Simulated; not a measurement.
# CuN3 (built on the sites of a database entry of Sb3Au): relaxing the cell for a phonon run

Wanted: the relaxed cell of CuN3 (built on the sites of a database entry of Sb3Au).

Program: an electronic-structure code. Level of theory: DFT LDA, scalar-relativistic, plane waves, PAW. Results are calculated unless marked as measured.

The structure was built from a prototype and need not be the compound's stable phase.

## (1) The starting structure

The structure is cubic, space group Im-3m (No. 229). Conventional cell: a = 4.484 Å, b = 4.484 Å, c = 4.484 Å, α = 90.00°, β = 90.00°, γ = 90.00°. Nearest to N lie 2 Cu at 2.24 Å and 4 N at 2.24 Å. Cu has 6 N at 2.24 Å nearest. Farther neighbours and most contacts between anions are not listed.

Coordinates:

```cif
data_structure
_symmetry_space_group_name_H-M 'Im-3m'
_symmetry_Int_Tables_number 229
_cell_length_a 4.4835
_cell_length_b 4.4835
_cell_length_c 4.4835
_cell_angle_alpha 90.000
_cell_angle_beta 90.000
_cell_angle_gamma 90.000
_cell_volume 90.13
loop_
_atom_site_label
_atom_site_type_symbol
_atom_site_symmetry_multiplicity
_atom_site_Wyckoff_symbol
_atom_site_fract_x
_atom_site_fract_y
_atom_site_fract_z
_atom_site_occupancy
N1 N 6 b 0.50000 0.00000 0.00000 1
Cu1 Cu 2 a 0.00000 0.00000 0.00000 1
```

## (2) Probe on a coarse mesh

A quick single point on a coarse mesh tells whether the cell has a gap and how far it is from rest, which sets the k mesh and smearing that follow.

File input.yaml:

```yaml
crystal:
  lattice:
    - [-2.24176, 2.24176, 2.24176]
    - [2.24176, -2.24176, 2.24176]
    - [2.24176, 2.24176, -2.24176]
  atoms:
    - { symbol: "N", position: [0.0, 0.5, 0.5] }
    - { symbol: "N", position: [0.5, 0.0, 0.5] }
    - { symbol: "N", position: [0.5, 0.5, 0.0] }
    - { symbol: Cu, position: [0.0, 0.0, 0.0] }
kpoints:
  mp_grid: { grid: [6, 6, 6] }
hamiltonian:
  xc: lda
scf:
  occupations: { method: gaussian, width: 0.1 }
output:
  forces: true
  stress: true
  eigenvalues: true
```

Run with:

```bash
dft run input.yaml --threads 8 --pin off --max-ram 14336MiB --backend cpu --events-out ev --progress --plain --runs-dir out
```

Numbers of over 12 decimals in the logs are rounded to 6 here.

Output:

```text
Engine: dft, x86_64-unknown-linux-gnu
Pseudopotentials: kind: paw
Pseudopotential: N, paw, valence charge 5, recommended cutoff 420 eV (normal), N.paw
Pseudopotential: Cu, paw, valence charge 19, recommended cutoff 420 eV (normal), Cu.paw
Functional definition: SPW92
  exchange = slater_x
  correlation = pw_c
Crystal: 4 atoms, lattice volume = 45.064 Å³
Basis set: ecut = 420 eV, 935 PW (Γ)
[...]
P = ⅓ Tr σ = -43.9035 GPa (-439.035 kbar)
--- Band table (eV; the first three rows and the last of 16) ---
  k-point 0: bands = [... 13 lower, 4.1450, 4.1450, 4.5615, 4.5615, 4.5615, 9.3707, 9.3707, 9.3707]
  k-point 1: bands = [... 13 lower, 4.0308, 4.1201, 4.4851, 4.6645, 5.6955, 8.8291, 8.8800, 9.3929]
  k-point 2: bands = [... 13 lower, 4.3694, 4.3760, 4.6851, 4.9704, 6.9194, 7.6136, 7.6935, 9.4506]
  k-point 15: bands = [... 13 lower, 4.1434, 4.1434, 5.6044, 5.6044, 5.6044, 9.5156, 9.5156, 9.5156]
[key lines of the parts left out:]
SCF converged after 6 iterations
Free energy (F): -7666.100214 eV
Fermi energy:    6.095326 eV
```

Wall time 0.45 s (8 threads of Intel Xeon Platinum 8259CL at 2.50GHz (Skylake/Cascade Lake), shared host); peak memory 0.37 GiB; 1.4 s of CPU time.

Numbers from this step:

```yaml
pressure: -43.90 GPa
volume_per_atom: 11.27 Å³
gap_on_the_k_mesh: 0 eV
```

The coarse mesh shows no gap and a pressure of -43.9 GPa.

## (3) Rough relaxation

The start is far from rest, so a relaxation with loose tolerances brings it close first.

input.yaml, as its differences from that of step 2:

```diff
@@ -20 +20,6 @@
   eigenvalues: true
+relax:
+  adjacent_minimum: "off"
+  f_tol: 0.05
+  max_steps: 80
+  cell: { stress_tol: 0.5 }
```

Output:

```text
[...]
Crystal: 4 atoms, lattice volume = 45.064 Å³
Basis set: ecut = 420 eV, 935 PW (Γ)
Bands: 21, of which v1, the nominal top of the filled ones, is band 17 counted from 1 (16 counted from 0)
Symmetry: 48 space group operations
[...]
k-points: 16 of 216
[...]
F+E_penalty+E_count = -7669.25198311 eV   max|allowed force component| = 7.016e-30 eV/Å   (the final SCF, on the basis selected at the relaxed cell)
  cell:  # Å, volume = 29.5345 Å³
    - [-1.947256, 1.947256, 1.947256]
    - [1.947256, -1.947256, 1.947256]
    - [1.947256, 1.947256, -1.947256]
  atoms:
    - { symbol: N, position: [0, 0.5, 0.5] }
    - { symbol: N, position: [0.5, 0, 0.5] }
    - { symbol: N, position: [0.500000, 0.500000, 0] }
    - { symbol: Cu, position: [0, 0, 0] }
[key lines of the parts left out:]
SCF converged after 6 iterations
Free energy (F): -7669.251983 eV
Fermi energy:    13.400980 eV
P = ⅓ Tr σ = 0.0048 GPa (0.048 kbar)
```

Elapsed: 2.6 s, on 8 threads; peak memory 0.4 GiB.

Relaxation path:

```csv
step,energy less that of the first step (eV),largest force component (eV/Å),pressure (GPa),volume (Å³)
1,0.0000,0.0000,-43.90,45.06
2,-1.6875,0.0000,-39.11,38.79
3,-2.8737,0.0000,-22.87,33.13
4,-3.1650,0.0000,-3.29,30.06
5,-3.1719,0.0000,-0.04,29.68
6*,-3.1513,0.0000,-1.32,29.68
7,-3.1528,0.0000,0.03,29.53
8*,-3.1518,0.0000,0.00,29.53
```

Relaxation steps marked * repeat the geometry before them on a plane-wave basis chosen anew for their cell, so energy and pressure can jump there.

The run keeps the 48 symmetry operations that it works with, so distortions that break them were not tested.

```csv
cell as run,before,after,change
a (Å),3.883,3.373,-13.1 %
b (Å),3.883,3.373,-13.1 %
c (Å),3.883,3.373,-13.1 %
volume (Å³/atom),11.27,7.38,-34.5 %
```

Final coordinates:

```cif
data_structure
_symmetry_space_group_name_H-M 'P 1'
_symmetry_Int_Tables_number 1
_cell_length_a 3.3727
_cell_length_b 3.3727
_cell_length_c 3.3727
_cell_angle_alpha 109.471
_cell_angle_beta 109.471
_cell_angle_gamma 109.471
_cell_volume 29.53
loop_
_atom_site_label
_atom_site_type_symbol
_atom_site_fract_x
_atom_site_fract_y
_atom_site_fract_z
_atom_site_occupancy
N1 N 0.00000 0.50000 0.50000 1
N2 N 0.50000 0.00000 0.50000 1
N3 N 0.50000 0.50000 0.00000 1
Cu4 Cu 0.00000 0.00000 0.00000 1
```

Numbers from this step:

```yaml
pressure: 0.004776 GPa
volume_per_atom: 7.384 Å³
```

In this step the volume went from 11.27 to 7.38 Å³/atom.

## (4) Bringing the structure to rest

Harmonic phonons are second derivatives at a point where the forces vanish, and they are wanted at zero stress, so atoms and cell are relaxed first.

input.yaml, the sections that differ from step 3:

```yaml
crystal:
  lattice:
    - [-1.9472561891, 1.9472561891, 1.9472561891]
    - [1.9472561891, -1.9472561891, 1.9472561891]
    - [1.9472561891, 1.9472561891, -1.9472561891]
  atoms:
    - { symbol: "N", position: [0.0, 0.5, 0.5] }
    - { symbol: "N", position: [0.5, 0.0, 0.5] }
    - { symbol: "N", position: [0.5, 0.5, 0.0] }
    - { symbol: Cu, position: [0.0, 0.0, 0.0] }
kpoints:
  mp_grid: { grid: [16, 16, 16] }
relax:
  adjacent_minimum: "off"
  f_tol: 0.005
  max_steps: 80
  cell: { stress_tol: 0.05 }
# hamiltonian, scf, output: as in step 3
```

Output:

```text
[...]
Crystal: 4 atoms, lattice volume = 29.534 Å³
Basis set: ecut = 420 eV, 603 PW (Γ)
Bands: 21, of which v1, the nominal top of the filled ones, is band 17 counted from 1 (16 counted from 0)
[... 1 set-up line as in the run before ...]
[...]
k-points: 145 of 4096
[...]
SCF iter   1: F=—  HF=-7669.385011 eV  |F-HF|=—  |Δ(HF+E_count)|=         —  Δρ=2.97e-2  dr2=1.17e-1  ethr=1.77e-3  ⟨swp⟩=3.9  Hψ=11350  notcnv=0
[...]
SCF iter   7: F=-7669.354700 eV  HF=-7669.354700 eV  |F-HF|=1.25e-8  |Δ(HF+E_count)|=   2.99e-7  Δρ=1.01e-5  dr2=2.28e-8  ethr=2.94e-10  ⟨swp⟩=5.0  Hψ=12572  notcnv=0
SCF 1 converged in 7 iterations: F = -7669.354700 eV  dr2 = 2.28e-8
[...]
relax step   1: F+E_penalty+E_count = -7669.35469966 eV  Δ(F+E_penalty+E_count) = +0.000e0 eV  max|allowed force component| = 3.167e-30 eV/Å  Δτ_max = 0.0000 Å  P = +0.777 GPa  Ω = 29.534 Å³  (7 SCF iters, dr2 threshold 1.00e-7 eV, accepted)
Crystal: 4 atoms, lattice volume = 29.577 Å³
[...]
SCF iter   6: F=-7669.354561 eV  HF=-7669.354561 eV  |F-HF|=8.91e-11  |Δ(HF+E_count)|=  4.09e-10  Δρ=1.00e-6  dr2=1.97e-10  ethr=7.84e-12  ⟨swp⟩=1.0  Hψ=9150  notcnv=0
SCF 2 converged in 6 iterations: F = -7669.354561 eV  dr2 = 1.97e-10
relax step   2: F+E_penalty+E_count = -7669.35456082 eV  Δ(F+E_penalty+E_count) = +1.388e-4 eV  max|allowed force component| = 3.792e-30 eV/Å  Δτ_max = 0.0000 Å  P = +0.370 GPa  Ω = 29.577 Å³  energy of the carried Pulay correction = -2.908e-4 eV  (6 SCF iters, dr2 threshold 4.00e-7 eV, accepted)
Crystal: 4 atoms, lattice volume = 29.616 Å³
[...]
SCF iter   6: F=-7669.354341 eV  HF=-7669.354341 eV  |F-HF|=6.55e-11  |Δ(HF+E_count)|=  4.37e-11  Δρ=8.82e-7  dr2=1.55e-10  ethr=6.63e-12  ⟨swp⟩=1.0  Hψ=9150  notcnv=0
SCF 3 converged in 6 iterations: F = -7669.354341 eV  dr2 = 1.55e-10
relax step   3: F+E_penalty+E_count = -7669.35434138 eV  Δ(F+E_penalty+E_count) = +2.194e-4 eV  max|allowed force component| = 4.053e-30 eV/Å  Δτ_max = 0.0000 Å  P = +0.002 GPa  Ω = 29.616 Å³  energy of the carried Pulay correction = -5.551e-4 eV  (6 SCF iters, dr2 threshold 3.42e-7 eV, accepted)
[...]
SCF iter   6: F=-7669.354848 eV  HF=-7669.354848 eV  |F-HF|=1.82e-12  |Δ(HF+E_count)|=  1.82e-12  Δρ=4.35e-8  dr2=5.75e-13  ethr=1.00e-12  ⟨swp⟩=2.9  Hψ=9924  notcnv=0
SCF 4 converged in 6 iterations: F = -7669.354848 eV  dr2 = 5.75e-13
relax step   4: F+E_penalty+E_count = -7669.35484767 eV  Δ(F+E_penalty+E_count) = -5.063e-4 eV  max|allowed force component| = 4.410e-30 eV/Å  Δτ_max = 0.0000 Å  P = +0.027 GPa  Ω = 29.616 Å³  stress off target by 2.70e-2 GPa  SCF on the basis re-selected at this cell (its energy is not comparable with the rows above)  (6 SCF iters)
basis re-selected at this cell: Δ(F+E_penalty+E_count) = -5.063e-4 eV, ΔP = +0.025 GPa vs the last step (what re-selecting the basis moved, of the pressure what is left beyond the Pulay correction that the steps carried, after the strain that the cell walked since its last selection, with what the two solves' SCF thresholds leave and, on support functions, any second-order correction that the steps lacked; it is no m [...]
SCF converged after 6 iterations
Free energy (F): -7669.354848 eV
[...]
Internal energy: -7669.348095 eV  (E = F + TS)
E sigma→0 (E₀):  -7669.351471 eV
Entropy (-TS):   -0.006753 eV (-1.688 meV/atom)
Fermi energy:    13.530361 eV
[...]
--- Stress (GPa, compression-positive) ---
        0.027003      -0.000000       0.000000
        0.000000       0.027003       0.000000
       -0.000000      -0.000000       0.027003
  P = ⅓ Tr σ = 0.0270 GPa (0.270 kbar)
--- Band table (eV; the first three rows and the last of 145) ---
  k-point 0: bands = [... 13 lower, 10.4788, 10.4788, 10.4788, 10.8523, 10.8523, 18.4337, 18.4337, 18.4337]
  k-point 1: bands = [... 13 lower, 9.9056, 10.1066, 10.4669, 11.1182, 11.4818, 18.3091, 18.3194, 18.4374]
  k-point 2: bands = [... 13 lower, 9.7177, 9.7986, 10.4287, 11.4040, 12.3028, 17.9450, 17.9894, 18.4469]
  k-point 144: bands = [... 13 lower, 10.6199, 10.6199, 12.2634, 12.2634, 12.2634, 18.7316, 18.7316, 18.7316]
--- Relaxed structure (3 steps of the walk, 3 accepted, 1 SCFs on fresh bases) ---
[...]
cell:  # Å, volume = 29.6157 Å³
    - [-1.949039, 1.949039, 1.949039]
    - [1.949039, -1.949039, 1.949039]
    - [1.949039, 1.949039, -1.949039]
  atoms:
    - { symbol: N, position: [0, 0.5, 0.5] }
    - { symbol: N, position: [0.5, 0, 0.5] }
    - { symbol: N, position: [0.5, 0.5, 0] }
    - { symbol: Cu, position: [0, 0, 0] }
```

The job ended after 3.4 s (8 threads; peak memory 0.49 GiB; 21 s of CPU time).

Little changed from the start: no atom moved by 0.005 Å and no cell edge by 0.1 %.

Numbers from this step:

```
pressure        : 0.02700 GPa
volume per atom : 7.404 Å³
```

In this step the volume went from 7.38 to 7.40 Å³/atom.

## (5) Tight relaxation

Phonons need a cell at rest on their own settings, so the relaxation is repeated with tight tolerances on forces and stress on the k mesh and occupations of the first response run.

File input.yaml:

```yaml
crystal:
  lattice:
    - [-1.9490392517, 1.9490392517, 1.9490392517]
    - [1.9490392517, -1.9490392517, 1.9490392517]
    - [1.9490392517, 1.9490392517, -1.9490392517]
  atoms:
    - { symbol: "N", position: [0.0, 0.5, 0.5] }
    - { symbol: "N", position: [0.5, 0.0, 0.5] }
    - { symbol: "N", position: [0.5, 0.5, 0.0] }
    - { symbol: Cu, position: [0.0, 0.0, 0.0] }
kpoints:
  mp_grid: { grid: [16, 16, 16] }
hamiltonian:
  xc: lda
scf:
  occupations: { method: methfessel_paxton, width: 0.2 }
output:
  forces: true
  stress: true
  eigenvalues: true
relax:
  adjacent_minimum: "off"
  f_tol: 0.001
  max_steps: 60
  cell: { stress_tol: 0.01 }
```

Output:

```text
[...]
Crystal: 4 atoms, lattice volume = 29.616 Å³
Basis set: ecut = 420 eV, 603 PW (Γ)
Bands: 21, of which v1, the nominal top of the filled ones, is band 17 counted from 1 (16 counted from 0)
[... 1 set-up line as in the run before ...]
[...]
k-points: 145 of 4096
[...]
--- Relaxed structure (2 steps of the walk, 2 accepted, 1 SCFs on fresh bases) ---
[...]
cell:  # Å, volume = 29.6147 Å³
    - [-1.949017, 1.949017, 1.949017]
    - [1.949017, -1.949017, 1.949017]
    - [1.949017, 1.949017, -1.949017]
  atoms:
    - { symbol: N, position: [0, 0.500000, 0.500000] }
    - { symbol: N, position: [0.500000, 0, 0.500000] }
    - { symbol: N, position: [0.500000, 0.500000, 0] }
    - { symbol: Cu, position: [0, 0, 0] }
[key lines of the parts left out:]
SCF converged after 5 iterations
Free energy (F): -7669.350439 eV
Fermi energy:    13.532854 eV
P = ⅓ Tr σ = -0.0096 GPa (-0.096 kbar)
```

Run time: 2.5 s. Hardware: 8 threads; peak memory 0.48 GiB; 15 s of CPU time.

Little changed from the start: no atom moved by 0.005 Å and no cell edge by 0.1 %.

This step gave:

- pressure: -0.009637 GPa

The forces vanish by symmetry and the pressure is -0.010 GPa, within the tolerances set. The cell now holds 7.40 Å³/atom.

## (6) Summary of results

* space group after relaxation (within 0.01 Å): Im-3m
* lattice constant a: 3.898 Å
* lattice constant b: 3.898 Å
* lattice constant c: 3.898 Å
* volume per atom: 7.40 Å³

In words: The forces vanish by symmetry and the pressure is -0.010 GPa, within the tolerances set. The cell now holds 7.40 Å³/atom. The relaxation keeps the symmetry of its start, so it says nothing on stability against lower symmetry. The starting cell was built on a prototype and not taken from a measurement, so the phase need not exist.

[Logs are printed without paths, hosts, clocks, repeated set-up lines and the standing remarks that a program may print on its own settings, such as how far it seeks lower states.]

[Hosts, paths, dates, database ids (printed as entryN), source tags and the programs' standing remarks are cut or masked in the printed files.]
